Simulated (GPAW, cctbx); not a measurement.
## How far are the atoms of (ZrN)1(NbC)1 from free atoms?

Question: by how much does bonding change the X-ray structure factors of (ZrN)1(NbC)1, how firmly does DFT give the change, and what does a routine refinement make of it?

The cell is a (ZrN)1(NbC)1 superlattice along [001] of the rock-salt type, started at the mean lattice constant and relaxed freely, with no substrate. All numbers below are calculated.

## Step 1: Find the equilibrium geometry

The density hangs on the geometry, so cell and atoms are relaxed first, with the symmetry held. The cutoff is set higher than for the density because stress converges slowly with plane waves.

Settings: GPAW 26.7.0, PBE, 900 eV, 7×7×5 k-points (along the axes of the calculation cell), Fermi–Dirac width 0.1 eV, BFGS to 0.03 eV/Å.

```text
cell
1.0
     3.217335854    0.000000000    0.000000000
     0.000000000    3.217335854    0.000000000
     0.000000000    0.000000000    4.550000000
Zr N Nb C
1 1 1 1
Direct
0.000000000 0.000000000 0.000000000
0.500000000 0.500000000 0.000000000
0.500000000 0.500000000 0.500000000
0.000000000 0.000000000 0.500000000
```

```console
$ OMP_NUM_THREADS=1 mpirun -n 4 gpaw python run.py > gpaw.log
```

```text
BFGS:    0      -39.897324        0.280038
BFGS:    1      -39.899287        0.231641
BFGS:    2      -39.903467        0.103376
BFGS:    3      -39.903624        0.090464
BFGS:    4      -39.904183        0.005510
cell  3.1974 3.1974 4.5672  90.00 90.00 90.00
volume 46.693 A^3, largest force 0.000 eV/A, largest stress 0.08 GPa
```

After 4 steps the volume has changed by -0.9 % and the energy by -0.007 eV; the largest stress left is 0.08 GPa. It took 42 s on 4 cores of Arm Neoverse V2 (shared host), peak memory 1 GiB.

Relaxed structure: P4/mmm (no. 123), a = 3.1974 Å, b = 3.1974 Å, c = 4.5672 Å, α = 90.00°, β = 90.00°, γ = 90.00°.

```
atom  mult.    x    y    z
 Nb1      1  1/2  1/2  1/2
 Zr1      1    0    0    0
  N1      1  1/2  1/2    0
  C1      1    0    0  1/2
```

## Step 2: The all-electron density

X-rays see the whole electron density, so the PAW density is rebuilt with its core regions. Subtracting spherical free atoms from the same code cancels the cores and leaves the deformation density Δρ, the part due to bonding.

Settings: PBE, 550 eV, 8×8×6 k-points (along the axes of the calculation cell), Fermi–Dirac width 0.1 eV; primitive cell of 4 atoms.

```console
$ OMP_NUM_THREADS=1 mpirun -n 4 gpaw python run.py > gpaw.log
```

```text
|iter:   1|       0s |  -45.884765 | +0.27 |       |
|iter:   2|       1s |  -43.868211 | -1.14 | -0.80 |
|iter:   3|       1s |  -39.633684 | -0.03 | -0.87 |
...
|iter:   9|       6s |  -39.559785c| -5.21 | -3.27 |
|iter:  10|       7s |  -39.559787c| -6.97 | -4.05c|
|iter:  11|       7s |  -39.559787c| -7.97c| -4.64c|
```

```text
grid (36, 36, 50)  electrons 94.000  moved by bonding 1.133 e
deformation density beyond 0.5 A of the nuclei: max 0.170, min -0.199 e/A^3
atom        x       y       z   Voronoi charge  moment
Nb1    0.5000  0.5000  0.5000      0.671       0.00
Zr2    0.0000  0.0000  0.0000      0.378       0.00
N 3    0.5000  0.5000  0.0000     -0.444       0.00
C 4    0.0000  0.0000  0.5000     -0.606       0.00
mean inner potential of superposed free atoms 27.846 V
total magnetic moment 0.000 muB
```

Deformation density in a plane through the shortest contact of the Nb atom at the origin, in 0.01 e/Å³ (clipped at ±99); x from -1.6 to 3.9 Å, y from 2.4 down to -2.4 Å:

```text
-13  -3  10   8   .   .  10   8  -7 -12   .   . -10 -10   6  11
-14  -4   9   9   .   .  10   8  -7 -14   .   . -13 -10   6  10
-13  -2   6  10  11  11   9   5  -4 -15 -14 -13 -16  -7   3   9
 -1   1   2   3   5   5   3   2   0  -1  -2  -2  -1   0   2   3
  7   3  -4 -12 -12 -12 -11  -3   4   8  10  11   8   5  -1 -10
 10   5 -10 -16   .  -7 -16  -7   7  10   7   .   9   8  -3 -16
 11   6 -10  -8   .   . -11  -7   9   9   .   .   8  10  -3 -12
 10   5 -10 -16   .  -7 -16  -7   7  10   7   .   9   8  -3 -16
  7   3  -4 -12 -12 -12 -11  -3   4   8  10  11   8   5  -1 -10
 -1   1   2   3   5   5   3   2   0  -1  -2  -2  -1   0   2   3
-13  -2   6  10  11  11   9   5  -4 -15 -14 -13 -16  -7   3   9
-14  -4   9   9   .   .  10   8  -7 -14   .   . -13 -10   6  10
-13  -3  10   8   .   .  10   8  -7 -12   .   . -10 -10   6  11
```

Atoms in or within 0.15 Å of the plane: Nb (2.3, 2.3), Nb (2.3, -2.3), Nb (0.0, 0.0), C (2.3, 0.0), C (0.0, 2.3), C (0.0, -2.3) Å. Dots mark points within about 0.45 Å of a nucleus; large values next to them are atomic features.

C gains most (-0.61 e) and Nb loses most (+0.67 e), which isn't the order of electronegativity: valence and coordination count too, and Voronoi cells cut space at the midplane whatever the atoms' sizes. Such charges fall far short of formal ones, since overlapping free atoms already put density on their neighbours. Along the shortest contact from the Nb atom at the map's origin, Nb–C at 2.26 Å, Δρ is +0.02 e/Å³ at the midpoint and highest, +0.11, 1.50 Å from Nb (points within 0.5 Å of a nucleus left out): little sits at the middle, as in a polar contact, whose build-up shifts to the more electronegative atom. At the midpoints of other shortest contacts it is +0.02 (Zr–N, 2.26 Å), -0.03 (Nb–N, 2.28 Å), +0.04 (Zr–C, 2.28 Å) and +0.01 (Nb–Nb, 3.20 Å) e/Å³. Point values carry grid noise of about 0.01 e/Å³. The run needed 11 iterations, 13 s.

## Step 3: From the density to structure factors

The Fourier components of Δρ, added to those of the free atoms, give the static X-ray structure factors; the Mott–Bethe relation turns them into the Fourier components V of the potential that fast electrons feel.

```text
static structure factors of the conventional cell: F in electrons, V (Mott-Bethe) in volts
   h  k  l      d  |F| table  |F| free   |F| DFT   change   |V| free  |V| DFT  change %
   0  0  1  4.5672     0.179     0.124     0.001   -0.123     0.254    0.001    -99.5
   1  0  0  3.1974     2.199     2.148     1.883   -0.264     0.148    0.117    -20.9
   1  0  1  2.6193    56.148    56.132    55.284   -0.847     7.993    8.564      7.1
   0  0  2  2.2836    69.465    69.397    69.645    0.248    12.594   12.467     -1.0
   1  1  0  2.2609    69.202    69.134    69.321    0.187    12.477   12.384     -0.8
   1  1  1  2.0262     0.129     0.111     0.261    0.149     0.045    0.105    134.1
   1  0  2  1.8583     1.503     1.491     1.520    0.028     0.173    0.163     -5.6
   1  1  2  1.6067    59.441    59.474    59.516    0.042     8.749    8.738     -0.1
   2  0  0  1.5987    59.292    59.327    59.312   -0.015     8.699    8.703      0.0
   0  0  3  1.5224     0.082     0.077     0.167    0.090     0.017    0.038        -
   2  0  1  1.5089     0.078     0.073     0.070   -0.003     0.016    0.016        -
   2  1  0  1.4299     1.102     1.102     1.120    0.018     0.180    0.177     -2.0
   1  0  3  1.3745    45.272    45.344    45.500    0.156     4.202    4.173     -0.7
   2  1  1  1.3646    45.122    45.195    45.395    0.200     4.169    4.132     -0.9
```

The largest X-ray change is -0.85 e on 101, 1.5 % of |F|. For electrons V goes as (Z − F)/g², and among components above 0.1 V the largest relative change is this: |V| of 001 moves by -99.5 % (0.25 to 0.00 V) against -99.2 % in |F|. These compare absolute values; so weak a component may also change sign. The tabulated Hartree–Fock atoms differ from the free DFT atoms by up to 0.07 e, so the choice of reference atom matters too.

## Step 4: Convergence

Cheaper settings are set against the first, tightest run to find what the result needs. Some rows differ from it in more than one setting, so each label gives them all, and single effects show between rows that share the rest.

| run | ΔF 101 (e) | ΔF 100 (e) | ΔF 002 (e) | q(C) (e) | moved (e) | time |
| --- | --- | --- | --- | --- | --- | --- |
| 550 eV 8×8×6 | -0.847 | -0.264 | +0.248 | -0.606 | 1.133 | 13 s |
| 250 eV 7×7×5 | -0.662 | -0.363 | +0.061 | -0.577 | 1.226 | 5.1 s |
| 350 eV 7×7×5 | -0.793 | -0.307 | +0.189 | -0.603 | 1.183 | 5.8 s |

No other run stays within 0.02 e of the base. The largest error, 0.187 e, comes with 250 eV 7×7×5. Times are from shared hosts.

## Step 5: Refining ordinary atoms against data with bonding

Routine crystallography fits spherical atoms. To see the bias, intensities are simulated from tabulated atoms plus the DFT change ΔF, so that bonding alone can misfit (2998 reflections of the full sphere, merged to the counts below, to 0.4 Å, 0.5 % proportional noise plus counting noise, assumed isotropic U as listed, Δρ smeared by the mean U) and refined with cctbx over different ranges.

| range | data | R1 | GooF | U Nb1 (true 0.0052) | U Zr1 (true 0.0053) | U N1 (true 0.0089) | U C1 (true 0.0091) | largest shift (Å) | Δρ max, min (e/Å³) |
| --- | --- | --- | --- | --- | --- | --- | --- | --- | --- |
| all data | 267 | 0.0039 | 1.30 | 0.0052 | 0.0053 | 0.0090 | 0.0092 | 0.0000 | 0.33, -0.42 |
| low resolution, d > 0.84 | 41 | 0.0041 | 2.46 | 0.0051 | 0.0052 | 0.0088 | 0.0087 | 0.0000 | 0.20, -0.15 |
| high order, d < 0.75 | 212 | 0.0041 | 0.99 | 0.0052 | 0.0053 | 0.0089 | 0.0092 | 0.0000 | 0.23, -0.39 |
| occupancies free, d > 0.7 | 65 | 0.0031 | 1.67 | 0.0051 | 0.0053 | 0.0106 | 0.0119 | 0.0000 | 0.13, -0.19 |

With all data GooF is 1.30, so the misfit of spherical atoms stands above the noise; the top residual peak lies 0.00 Å from C and 2.26 Å from Nb, on the atom. No U is off by more than 3 s.u. at low resolution. Symmetry fixes every coordinate, so the shifts are zero by construction. With Nb1 held at 1 and the scale free, the other occupancies refine to Zr1 1.002(0.003), N1 1.036(0.016) and C1 1.073(0.018), on sites that are all full: they absorb part of the misfit, and only ratios to the fixed site mean anything.

## Step 6: Answer

Bonding moves 1.13 e in the primitive cell of (ZrN)1(NbC)1 and changes the structure factors of the conventional cell in the table above by at most 0.85 e (101, 1.5 %), and among reflections above 2 % of the strongest by up to 12.3 % (100). The shortest bond, Nb–C, has Δρ = +0.02 e/Å³ at its midpoint, low for a shared bond; with the charge transfer this is a polar contact. No other run stays within 0.02 e of the base. The largest error, 0.187 e, comes with 250 eV 7×7×5. With all data GooF is 1.30, so the misfit of spherical atoms stands above the noise. Limits: static density, frozen cores, no spin–orbit coupling.

[Outputs are excerpts: Python notices, other lines and further rows are left out; steps that failed or that the build refused (PBEsol, TPSS) are not shown.]

[Logs are printed without paths, hosts, clocks, repeated set-up lines and the standing remarks that a program may print on its own settings, such as how far it seeks lower states.]
